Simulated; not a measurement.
# Simulated STM of Rh(111)-(2x2)-Cl, top site, part 2 of 3

What would an STM show on Rh(111)-(2x2)-Cl, top site at several biases?

Plane-wave DFT, r2SCAN, built-in PAW (the session's first sound run).

So far, work function, upper face (eV): step 2 (relaxing the slab) 6.24.

### Step 3. Band densities for the images

This step: plane-wave DFT, r2SCAN, built-in PAW; Tersoff-Hamann images.

In the Tersoff-Hamann model the current follows the density of the states between the Fermi level and the bias, at the tip's place. That density is a faint tail, so the mesh is dense, empty bands are added and converged tightly, and narrow windows give the spectrum.

Input file input.yaml:

```yaml
crystal:
  lattice:
    - [5.374011537, 0.0, 0.0]
    - [2.6870057685, 4.6540305113, 0.0]
    - [0.0, 0.0, 26.0701145914]
  atoms:
    - { symbol: Rh, position: [0.0, 0.0, 0.3260438296] }
    - { symbol: Rh, position: [0.0, 0.5, 0.3260438296] }
    - { symbol: Rh, position: [0.5, 0.0, 0.3260438296] }
    - { symbol: Rh, position: [0.5, 0.5, 0.3260438296] }
    - { symbol: Rh, position: [0.1666666667, 0.1666666667, 0.4101988499] }
    - { symbol: Rh, position: [0.1666666667, 0.6666666667, 0.4101988499] }
    - { symbol: Rh, position: [0.6666666667, 0.1666666667, 0.4101988499] }
    - { symbol: Rh, position: [0.6666666667, 0.6666666667, 0.4101988499] }
    - { symbol: Rh, position: [0.3333333333, 0.3333333333, 0.4925336286] }
    - { symbol: Rh, position: [0.332744563, 0.8336277185, 0.4932206446] }
    - { symbol: Rh, position: [0.8336277185, 0.332744563, 0.4932206446] }
    - { symbol: Rh, position: [0.8336277185, 0.8336277185, 0.4932206446] }
    - { symbol: Rh, position: [0.0, 0.0, 0.5767428887] }
    - { symbol: Rh, position: [-0.0004556553, 0.5002278276, 0.5755652587] }
    - { symbol: Rh, position: [0.5002278276, -0.0004556553, 0.5755652587] }
    - { symbol: Rh, position: [0.5002278276, 0.5002278276, 0.5755652587] }
    - { symbol: Cl, position: [0.0, 0.0, 0.6634179032] }
kpoints:
  mp_grid: { grid: [12, 12, 1] }
hamiltonian:
  xc: r2scan
scf:
  occupations: { method: fermi_dirac, width: 0.05 }
  convergence: { dr2_threshold: 1.0e-09 }
  n_extra_bands: 33
efield:
  axis: 3
  dipole_correction: true
  ramp_position: 0.97
  ramp_width: 0.06
output:
  band_densities:
    - { e_range: [-0.05, 0] }
    - { e_range: [-0.4, 0] }
    - { e_range: [-1.2, 0] }
    - { e_range: [0, 0.05] }
    - { e_range: [0, 0.4] }
    - { e_range: [0, 1.2] }
    - { e_range: [-2.0, -1.8] }
    - { e_range: [-1.8, -1.6] }
    - { e_range: [-1.6, -1.4] }
    - { e_range: [-1.4, -1.2] }
    - { e_range: [-1.2, -1.0] }
    - { e_range: [-1.0, -0.8] }
    - { e_range: [-0.8, -0.6] }
    - { e_range: [-0.6, -0.4] }
    - { e_range: [-0.4, -0.2] }
    - { e_range: [-0.2, 0.0] }
    - { e_range: [0.0, 0.2] }
    - { e_range: [0.2, 0.4] }
    - { e_range: [0.4, 0.6] }
    - { e_range: [0.6, 0.8] }
    - { e_range: [0.8, 1.0] }
    - { e_range: [1.0, 1.2] }
    - { e_range: [1.2, 1.4] }
    - { e_range: [1.4, 1.6] }
    - { e_range: [1.6, 1.8] }
    - { e_range: [1.8, 2.0] }
  band_residual_tolerance: 0.0001
  dos: { projected: true, e_range: [-5, 4] }
  write_potential: true
  write_density: true
  volumetric_format: npy
```

The run is started by

```bash
$ dft run input.yaml --threads 8 --pin off --max-ram 12288MiB --backend cpu --events-out ev --progress --plain --runs-dir out
```

Numbers of over 12 decimals in the logs are rounded to 6 here.

The program printed:

```text
[...]
Crystal: 17 atoms, lattice volume = 652.035 Å³
Basis set: ecut = 500 eV, 16535 PW (Γ), exchange–correlation on 160×160×768 points (64 copies of the dense FFT grid, shifted against one another)
Bands: 173, of which v1, the nominal top of the filled ones, is band 140 counted from 1 (139 counted from 0)
Symmetry: 6 space group operations
[...]
k-points: 19 of 144 (time reversal used)
[...]
SCF iter   1: F=—  HF=-103722.435035 eV  |F-HF|=—  |Δ(HF+E_count)|=         —  Δρ=9.04e-3  dr2=1.22e0  dr2_τ=1.79e-1  ethr=1.77e-3  p=-0.120 e·Å  D=-3.34e-2 V/Å  ΔV_dip=0.87 eV  dr2_dipole=2.86e-1  V_vac-E_F(+/−)=6.15/5.28 eV  ⟨swp⟩=8.3  Hψ=15096  notcnv=0  defer=130
[...]
SCF iter  18: F=-103722.597789 eV  HF=-103722.597789 eV  |F-HF|=2.76e-10  |Δ(HF+E_count)|=  1.16e-10  Δρ=4.36e-8  dr2=3.00e-11  dr2_τ=1.00e-12  ethr=1.00e-12  p=-0.154 e·Å  D=-4.26e-2 V/Å  ΔV_dip=1.11 eV  dr2_dipole=2.55e-12  V_vac-E_F(+/−)=6.26/5.15 eV  ⟨swp⟩=6.0  Hψ=6644  notcnv=0
SCF 1 converged in 18 iterations: F = -103722.597789 eV  dr2 = 3.00e-11
[...]
SCF converged after 18 iterations
[...]
Free energy (F): -103722.597789 eV
[...]
Internal energy: -103722.405021 eV  (E = F + TS)
E sigma→0 (E₀):  -103722.501405 eV
Entropy (-TS):   -0.192768 eV (-11.339 meV/atom)
Fermi energy:    4.026634 eV
Dipole field:    D = -0.042648 V/Å  (p = -0.153677 e·Å, saw-weighted, corrected)
Work function:   Φ+ = 6.2572 eV   Φ− = 5.1454 eV
[...]
--- Band table (eV; the first three rows and the last of 19) ---
  k-point 0: bands = [... 136 lower, 4.4368, 4.5022, 4.5022, 4.5700, 4.5700, 4.5705, 4.7924, 4.7924, ... 29 higher]
  k-point 1: bands = [... 136 lower, 4.3489, 4.4041, 4.4752, 4.5006, 4.5068, 4.5230, 4.7158, 4.7175, ... 29 higher]
  k-point 2: bands = [... 136 lower, 4.2253, 4.2599, 4.3173, 4.3600, 4.4253, 4.4541, 4.5153, 4.6178, ... 29 higher]
  k-point 18: bands = [... 136 lower, 3.7280, 3.7490, 3.8789, 3.9594, 3.9894, 4.1137, 4.2234, 4.2739, ... 29 higher]
--- Band densities, each state counted as filled ---
  window                                       electrons  max residual (eV)  cut levels
  e_range: [-0.05, 0]                           1.444444             3.2e-6           0
  e_range: [-0.4, 0]                            9.986111             3.2e-6           0
  e_range: [-1.2, 0]                           29.569444             3.2e-6           0
  e_range: [0, 0.05]                            0.750000             4.1e-6           0
  e_range: [0, 0.4]                            11.027778             9.6e-6           0
  e_range: [0, 1.2]                            25.152778             4.7e-5           0
  e_range: [-2, -1.8]                           4.152778             1.0e-6           0
  e_range: [-1.8, -1.6]                         5.680556             9.9e-7           0
  e_range: [-1.6, -1.4]                         4.555556             9.6e-7           0
  e_range: [-1.4, -1.2]                         4.500000             9.4e-7           0
  e_range: [-1.2, -1]                           4.680556             1.2e-6           0
  e_range: [-1, -0.8]                           4.652778             1.1e-6           0
  e_range: [-0.8, -0.6]                         4.916667             2.2e-6           0
  e_range: [-0.6, -0.4]                         5.333333             2.2e-6           0
  e_range: [-0.4, -0.2]                         4.666667             2.2e-6           0
  e_range: [-0.2, 0]                            5.319444             3.2e-6           0
  e_range: [0, 0.2]                             3.972222             9.0e-6           0
  e_range: [0.2, 0.4]                           7.055556             9.6e-6           0
  e_range: [0.4, 0.6]                           5.750000             2.2e-5           0
  e_range: [0.6, 0.8]                           4.500000             4.2e-5           0
  e_range: [0.8, 1]                             2.541667             4.7e-5           0
  e_range: [1, 1.2]                             1.333333             3.6e-5           0
  e_range: [1.2, 1.4]                           0.750000             4.6e-5           0
  e_range: [1.4, 1.6]                           0.708333             4.6e-5           0
  e_range: [1.6, 1.8]                           1.000000             2.3e-5           0
  e_range: [1.8, 2]                             0.597222             1.7e-5           0
```

Elapsed: 2.1 min, on 8 threads of Arm Neoverse V2, shared host; peak memory 7.2 GiB; 17 min of CPU time.

This step gave:

```
energy at zero smearing        : -103722.5014 eV
work function, upper face      : 6.257 eV
work function, lower face      : 5.145 eV
dipole along the normal        : -0.1537 e·Å
decay constant at -0.05 V      : 1.454 Å⁻¹
decay constant at -0.4 V       : 1.469 Å⁻¹
decay constant at -1.2 V       : 1.521 Å⁻¹
decay constant at +0.05 V      : 1.410 Å⁻¹
decay constant at +0.4 V       : 1.416 Å⁻¹
decay constant at +1.2 V       : 1.339 Å⁻¹
step between the vacuum levels : 1.112 eV
```

Tip height over the top atom over a1 and a2. Constant current at the density 2.019e-06 e/Å^3, sample bias +0.4 V.

Ten even steps from '0' (2.31 Å) to '9' (3.37 Å):
```
99998876432234678899
99999876532123567899
99998876542112456788
88988876542111245678
78888776543100134567
67777766542100012456
56666665432100001234
44555554432110001123
23344443322111111112
22222222222222232222
22111111112233444433
43210000012344555554
54321000012345666666
66542100012456677777
77654210012456778888
88765421012456788898
98876542112456788999
99987653212356789999
99988764322346788999
99998765422245678999
```
Columns: a1 from 0 to 0.95; rows upwards: a2 from 0 to 0.95.

Tip height over the top atom over a1 and a2. Constant current at the density 2.799e-08 e/Å^3, sample bias +0.4 V.

Ten even steps from '0' (4.19 Å) to '9' (4.76 Å):
```
99998765422224567899
99998765432123456789
99998775432112345778
88888765432111234567
77777765432100123456
66666665432100012345
45555554432100001234
33444443322110001122
22333333222111111112
22222222222222222222
22111111112223333332
32210000012234444444
43321000012334555555
65432100012345666766
76543210012345677777
87654321012345678888
98765432112345678999
99876543212345678999
99987653222235678999
99998764322234678999
```
Columns: a1 from 0 to 0.95; rows upwards: a2 from 0 to 0.95.

Tip height over the top atom over a1 and a2. Constant current at the density 5.646e-06 e/Å^3, sample bias -1.2 V.

Values in Å, 12 rows by 16 columns, each cell a mean:
```
3.24 3.24 3.23 3.20 3.15 3.07 2.96 2.83 2.72 2.74 2.84 2.96 3.08 3.16 3.20 3.23
3.21 3.22 3.22 3.20 3.16 3.09 3.00 2.88 2.73 2.67 2.72 2.83 2.98 3.07 3.14 3.19
3.16 3.18 3.18 3.17 3.13 3.08 3.00 2.89 2.74 2.63 2.61 2.68 2.83 2.94 3.04 3.11
3.03 3.07 3.09 3.09 3.06 3.02 2.95 2.86 2.73 2.62 2.55 2.55 2.64 2.76 2.86 2.95
2.87 2.92 2.95 2.96 2.95 2.92 2.87 2.81 2.72 2.65 2.60 2.58 2.60 2.65 2.72 2.79
2.74 2.76 2.78 2.80 2.80 2.79 2.77 2.74 2.72 2.71 2.71 2.72 2.72 2.72 2.72 2.72
2.79 2.73 2.68 2.64 2.61 2.61 2.63 2.67 2.74 2.79 2.85 2.89 2.91 2.91 2.89 2.85
2.95 2.88 2.78 2.68 2.57 2.53 2.55 2.64 2.76 2.86 2.94 3.00 3.04 3.05 3.04 3.01
3.09 3.03 2.95 2.84 2.69 2.58 2.56 2.63 2.78 2.90 3.00 3.07 3.12 3.14 3.15 3.13
3.19 3.16 3.10 3.02 2.88 2.75 2.65 2.65 2.77 2.90 3.02 3.10 3.17 3.20 3.21 3.21
3.23 3.21 3.18 3.12 3.01 2.89 2.77 2.70 2.75 2.87 2.99 3.09 3.17 3.21 3.23 3.23
3.24 3.23 3.22 3.18 3.10 3.00 2.88 2.76 2.73 2.82 2.94 3.05 3.15 3.20 3.23 3.24
```
Columns: a1 from 0 to 0.95; rows upwards: a2 from 0 to 0.95.

Tip height over the top atom over a1 and a2. Constant current at the density 5.716e-08 e/Å^3, sample bias -1.2 V.

Values in Å, 12 rows by 16 columns, each cell a mean:
```
4.66 4.66 4.65 4.63 4.59 4.54 4.49 4.43 4.39 4.39 4.43 4.49 4.55 4.60 4.63 4.65
4.64 4.65 4.64 4.63 4.60 4.56 4.50 4.44 4.38 4.36 4.38 4.42 4.49 4.55 4.59 4.62
4.60 4.61 4.61 4.61 4.58 4.55 4.50 4.45 4.38 4.34 4.33 4.36 4.42 4.48 4.53 4.57
4.52 4.54 4.56 4.56 4.54 4.52 4.48 4.44 4.38 4.34 4.31 4.31 4.34 4.39 4.44 4.48
4.45 4.47 4.48 4.49 4.48 4.47 4.45 4.42 4.38 4.35 4.33 4.32 4.33 4.35 4.38 4.41
4.39 4.40 4.41 4.41 4.41 4.41 4.40 4.40 4.39 4.38 4.38 4.37 4.37 4.38 4.38 4.39
4.41 4.39 4.37 4.35 4.34 4.34 4.35 4.37 4.39 4.41 4.43 4.45 4.46 4.46 4.45 4.44
4.48 4.45 4.41 4.37 4.33 4.32 4.32 4.35 4.40 4.44 4.48 4.51 4.53 4.53 4.53 4.51
4.56 4.53 4.48 4.43 4.37 4.33 4.32 4.35 4.40 4.46 4.51 4.54 4.57 4.59 4.59 4.58
4.62 4.60 4.56 4.52 4.45 4.39 4.36 4.36 4.40 4.46 4.52 4.56 4.60 4.62 4.63 4.63
4.65 4.64 4.61 4.58 4.52 4.46 4.41 4.38 4.40 4.45 4.51 4.56 4.61 4.64 4.65 4.66
4.67 4.66 4.64 4.61 4.56 4.51 4.45 4.40 4.39 4.42 4.48 4.54 4.59 4.63 4.65 4.66
```
Columns: a1 from 0 to 0.95; rows upwards: a2 from 0 to 0.95.

Density over a1 and a2. Constant height 4.5 Å over the top atom, sample bias -0.4 V.

Values in units of 1e-8 e/Å³, 12 rows by 16 columns, each cell a mean:
```
5.6 5.6 5.3 4.8 4.0 3.2 2.6 2.1 1.8 1.8 2.1 2.6 3.4 4.1 4.8 5.3
5.0 5.1 5.0 4.7 4.0 3.4 2.7 2.2 1.8 1.6 1.7 2.0 2.6 3.3 3.9 4.5
4.1 4.4 4.4 4.2 3.8 3.3 2.7 2.2 1.7 1.5 1.5 1.6 2.0 2.5 3.0 3.6
3.0 3.3 3.5 3.5 3.3 2.9 2.5 2.1 1.7 1.5 1.4 1.4 1.5 1.8 2.2 2.6
2.3 2.5 2.6 2.7 2.7 2.5 2.3 2.0 1.8 1.6 1.5 1.4 1.5 1.6 1.8 2.0
1.9 2.0 2.1 2.1 2.1 2.1 2.0 1.9 1.8 1.7 1.7 1.7 1.7 1.7 1.7 1.8
2.0 1.9 1.8 1.8 1.7 1.7 1.8 1.8 1.9 2.0 2.1 2.2 2.3 2.3 2.2 2.1
2.6 2.3 2.1 1.8 1.7 1.6 1.6 1.8 2.0 2.3 2.5 2.8 3.0 3.1 3.0 2.9
3.5 3.1 2.6 2.2 1.9 1.7 1.6 1.7 2.0 2.4 2.8 3.3 3.7 3.9 3.9 3.8
4.6 4.1 3.6 3.0 2.4 2.0 1.8 1.8 2.0 2.4 3.0 3.6 4.2 4.6 4.8 4.9
5.4 5.0 4.4 3.7 3.0 2.4 2.0 1.9 2.0 2.3 2.9 3.5 4.3 4.9 5.3 5.5
5.8 5.5 5.0 4.4 3.5 2.8 2.3 2.0 1.9 2.1 2.5 3.2 4.0 4.7 5.3 5.7
```
Columns: a1 from 0 to 0.95; rows upwards: a2 from 0 to 0.95.

The local density of states 4 A over the top atom by energy, zero at the Fermi level; values in e/(Å³ eV):

```tsv
energy (eV)	mean over the cell	over Cl (atom 17)	over Rh (atom 13)
-1.90	1.9e-7	4.1e-7	4.1e-7
-1.70	2.0e-7	3.8e-7	3.8e-7
-1.50	1.9e-7	3.1e-7	3.1e-7
-1.30	2.8e-7	5.1e-7	5.1e-7
-1.10	2.5e-7	3.8e-7	3.8e-7
-0.90	1.1e-7	1.0e-7	1.0e-7
-0.70	1.2e-7	1.7e-7	1.7e-7
-0.50	2.1e-7	3.3e-7	3.3e-7
-0.30	3.2e-7	6.7e-7	6.7e-7
-0.10	2.9e-7	7.2e-7	7.2e-7
-0.03	3.7e-7	1.1e-6	1.1e-6
0.03	2.1e-7	4.7e-7	4.7e-7
0.10	1.6e-7	2.8e-7	2.8e-7
0.30	4.1e-7	1.1e-6	1.1e-6
0.50	2.5e-7	8.1e-7	8.1e-7
0.70	1.0e-6	3.7e-6	3.7e-6
0.90	4.8e-7	1.5e-6	1.5e-6
1.10	1.2e-6	3.3e-6	3.3e-6
1.30	1.5e-6	4.7e-6	4.7e-6
1.50	8.4e-7	2.4e-6	2.4e-6
1.70	6.7e-7	1.5e-6	1.5e-6
1.90	3.0e-7	6.2e-7	6.2e-7
```

States from -0.4 to 0 eV. Planar mean of the window's density against height over the top atom:

```tsv
height over the top atom (Å)	planar mean of the window's density (e/Å³)
1.50	2.5e-4
1.75	1.1e-4
2.00	5.2e-5
2.25	2.4e-5
2.50	1.1e-5
2.75	5.1e-6
3.00	2.4e-6
3.25	1.1e-6
3.50	5.3e-7
3.75	2.5e-7
4.00	1.2e-7
4.25	5.9e-8
4.50	2.8e-8
4.75	1.4e-8
5.00	6.7e-9
5.25	3.3e-9
5.50	1.6e-9
5.75	7.9e-10
6.00	3.9e-10
6.25	1.9e-10
6.50	9.3e-11
6.75	4.5e-11
7.00	2.2e-11
```

Projected DOS per atom over height of the atomic layer and energy from the Fermi level. Layers: Rh4 Rh4 Rh4 Rh4 Cl from below.

Ten even steps from '0' (0.05 states/eV) to '9' (2.15 states/eV), each cell a mean:
```
00000
00000
10010
00000
10010
00000
10010
33340
79970
76671
75482
95582
74463
86574
84463
95573
98986
78976
44537
55556
56466
66575
```
Columns: height of the atomic layer (Å) from 8.5 to 17.3; rows upwards: energy from the Fermi level (eV) from -4.97 to 3.92.

Band density in the ca plane at fractional y = 0.000, with atoms of Rh and Cl within 0.2 Å of it.

Ten steps, logarithmic in the rise over the least value, from '0' (0.00 × 1e-2 Å⁻³) to '9' (8.42 × 1e-2 Å⁻³), each cell a mean:
```
98862011100011013577741233321000000000000000
66641133311233212455531123321000000000000000
33311355422355421123210011110000000000000000
22211355422356531121110000000000000000000000
55431244321344311344431000000000000000000000
87752022200122103677752100000000000000000000
99973011100011014799863100000000000000000000
98862011100111003788753100000000000000000000
66641133211233212566542100000000000000000000
33311355422355421233221000000000000000000000
22211355432355531112110001100000000000000000
55431244321344321344420122210000000000000000
87752022210122112577641233321000000000000000
99973011100000013578740331331000000000000000
```
Columns run along c (16.0 Å, from fractional 0.31 to 0.93 of the cell), rows up along a (5.4 Å). Atoms in or near the plane, at fractional coordinates: Rh at (0.33, 0.00), Rh at (0.33, 0.50), Rh at (0.58, 0.00), Rh at (0.58, 0.50), Cl at (0.66, 0.00).

Band density in the ca plane at fractional y = 0.000, with atoms of Rh and Cl within 0.2 Å of it.

Ten steps, logarithmic in the rise over the least value, from '0' (0.00 Å⁻³) to '9' (0.54 Å⁻³), each cell a mean:
```
99863011100111113688851234431000000000000000
77641133311233212566641134421000000000000000
33321355432355421233320022210000000000000000
22211355432455531122221001100000000000000000
55431244321344322455532100000000000000000000
88752122210122114787753100000000000000000000
99963011100011015899864200000000000000000000
99862011100111114798864200000000000000000000
77641133311233213566643100000000000000000000
33321355432355421233321000000000000000000000
22211355432355531122220011110000000000000000
55431244321344322455531133321000000000000000
88752122210122113687751245431000000000000000
99973011100011113589741232331000000000000000
```
Columns run along c (16.0 Å, from fractional 0.31 to 0.93 of the cell), rows up along a (5.4 Å). Atoms in or near the plane, at fractional coordinates: Rh at (0.33, 0.00), Rh at (0.33, 0.50), Rh at (0.58, 0.00), Rh at (0.58, 0.50), Cl at (0.66, 0.00).

Band density in the ca plane at fractional y = 0.000, with atoms of Rh and Cl within 0.2 Å of it.

Values in Å⁻³, 8 rows by 16 columns, each cell a mean:
```
0.7 0.1 0.0 0.0 0.0 0.0 0.5 0.5 0.0 0.1 0.0 0.0 0.0 0.0 0.0 0.0
0.1 0.0 0.1 0.1 0.1 0.1 0.1 0.1 0.0 0.0 0.0 0.0 0.0 0.0 0.0 0.0
0.2 0.0 0.1 0.0 0.1 0.1 0.1 0.1 0.0 0.0 0.0 0.0 0.0 0.0 0.0 0.0
1.0 0.1 0.0 0.0 0.0 0.0 0.7 0.6 0.0 0.0 0.0 0.0 0.0 0.0 0.0 0.0
0.7 0.1 0.0 0.0 0.0 0.0 0.5 0.5 0.0 0.0 0.0 0.0 0.0 0.0 0.0 0.0
0.1 0.0 0.1 0.1 0.1 0.1 0.1 0.1 0.0 0.0 0.0 0.0 0.0 0.0 0.0 0.0
0.2 0.0 0.1 0.0 0.1 0.1 0.1 0.1 0.0 0.1 0.0 0.0 0.0 0.0 0.0 0.0
1.0 0.2 0.0 0.0 0.0 0.0 0.5 0.5 0.0 0.1 0.0 0.0 0.0 0.0 0.0 0.0
```
Columns run along c (16.0 Å, from fractional 0.31 to 0.93 of the cell), rows up along a (5.4 Å). Atoms in or near the plane, at fractional coordinates: Rh at (0.33, 0.00), Rh at (0.33, 0.50), Rh at (0.58, 0.00), Rh at (0.58, 0.50), Cl at (0.66, 0.00).

By hand: a state at energy E under a flat barrier decays with κ = 0.512 √(barrier in eV) Å⁻¹. For the window at +0.05 V the mean barrier is 6.26 − (+0.03) = 6.23 eV, so κ = 1.28 Å⁻¹ for states at the zone centre; the fit gives 1.41 Å⁻¹. It is larger, as for states with momentum along the surface, which decay faster.

Over the biases and setpoints the corrugation runs from 0.37 to 1.6 Å.

### Step 4. Varying the input

A run with a changed input: it repeats the earlier run that gave the images with kpoints.mp_grid.grid from [12, 12, 1] to [4, 4, 1]; its output block differs too.

input.yaml, the sections that differ from step 3:

```yaml
kpoints:
  mp_grid: { grid: [4, 4, 1] }
output:
  band_densities: [{ e_range: [-0.4, 0] }, { e_range: [0, 0.4] }]
  write_potential: true
  write_density: true
  volumetric_format: npy
# crystal, hamiltonian, scf, efield: as in step 3
```

The program printed:

```text
[...]
Crystal: 17 atoms, lattice volume = 652.035 Å³
Basis set: ecut = 500 eV, 16535 PW (Γ), exchange–correlation on 160×160×768 points (64 copies of the dense FFT grid, shifted against one another)
Bands: 173, of which v1, the nominal top of the filled ones, is band 140 counted from 1 (139 counted from 0)
Symmetry: 6 space group operations
[...]
k-points: 4 of 16 (time reversal used)
[...]
SCF iter   1: F=—  HF=-103722.273837 eV  |F-HF|=—  |Δ(HF+E_count)|=         —  Δρ=9.62e-3  dr2=1.15e0  dr2_τ=1.84e-1  ethr=1.77e-3  p=-0.120 e·Å  D=-3.34e-2 V/Å  ΔV_dip=0.87 eV  dr2_dipole=2.37e-1  V_vac-E_F(+/−)=6.13/5.26 eV  ⟨swp⟩=8.0  Hψ=2988  notcnv=0  defer=28
[...]
SCF iter  18: F=-103722.436598 eV  HF=-103722.436598 eV  |F-HF|=1.00e-9  |Δ(HF+E_count)|=  5.24e-10  Δρ=1.47e-7  dr2=4.93e-10  dr2_τ=1.11e-11  ethr=1.00e-12  p=-0.152 e·Å  D=-4.22e-2 V/Å  ΔV_dip=1.10 eV  dr2_dipole=3.41e-11  V_vac-E_F(+/−)=6.22/5.12 eV  ⟨swp⟩=6.0  Hψ=1920  notcnv=0
SCF 1 converged in 18 iterations: F = -103722.436598 eV  dr2 = 4.93e-10
[...]
SCF converged after 18 iterations
[...]
Free energy (F): -103722.436598 eV
[...]
Internal energy: -103722.167661 eV  (E = F + TS)
E sigma→0 (E₀):  -103722.302129 eV
Entropy (-TS):   -0.268936 eV (-15.820 meV/atom)
Fermi energy:    4.057073 eV
Dipole field:    D = -0.042209 V/Å  (p = -0.152094 e·Å, saw-weighted, corrected)
Work function:   Φ+ = 6.2205 eV   Φ− = 5.1202 eV
[...]
--- Band table (eV) ---
  k-point 0: bands = [... 136 lower, 4.4550, 4.5210, 4.5210, 4.5991, 4.5991, 4.6002, 4.8157, 4.8157, ... 29 higher]
  k-point 1: bands = [... 136 lower, 4.0022, 4.0316, 4.0471, 4.0894, 4.1854, 4.2712, 4.3422, 4.4247, ... 29 higher]
  k-point 2: bands = [... 136 lower, 3.3594, 3.4517, 3.4845, 3.5064, 3.6742, 3.8383, 3.9401, 3.9883, ... 29 higher]
  k-point 3: bands = [... 136 lower, 3.6375, 3.6540, 3.8311, 4.0026, 4.1125, 4.1202, 4.1416, 4.2143, ... 29 higher]
--- Band densities, each state counted as filled ---
  window                                       electrons  max residual (eV)  cut levels
  e_range: [-0.4, 0]                            8.875000             1.9e-6           0
  e_range: [0, 0.4]                            10.500000             1.2e-5           0
```

The job ended after 25 s (8 threads; peak memory 3.2 GiB; 3.2 min of CPU time).

```tsv
quantity	this run	earlier run	difference
work function, upper face (eV)	6.221	6.257	-0.037
work function, lower face (eV)	5.120	5.145	-0.025
dipole along the normal (e·Å)	-0.1521	-0.1537	0.0016
decay constant at -0.4 V (Å⁻¹)	1.472	1.469	0.0027
corrugation at -0.4 V, setpoint from 3 Å (Å)	1.116	1.001	0.11
decay constant at +0.4 V (Å⁻¹)	1.446	1.416	0.030
corrugation at +0.4 V, setpoint from 3 Å (Å)	1.011	1.069	-0.058
```

What moves beyond 0.01 in its unit (for the dipole 0.5 % and 5e-5 e·Å, for corrugations under 0.1 Å a tenth of their size): corrugation at -0.4 V, setpoint from 3 Å (+0.114 Å), corrugation at +0.4 V, setpoint from 3 Å (-0.0578 Å), work function, upper face (-0.0367 eV), decay constant at +0.4 V (+0.0301 Å⁻¹) and work function, lower face (-0.0252 eV), among others.

The change shows in the results, which are not taken further.

(Continued in part 3 of 3.)

[Logs are printed without paths, hosts, clocks, repeated set-up lines and the standing remarks that a program may print on its own settings, such as how far it seeks lower states.]

[Hosts, paths, dates, database ids (printed as entryN), source tags and the programs' standing remarks are cut or masked in the printed files.]
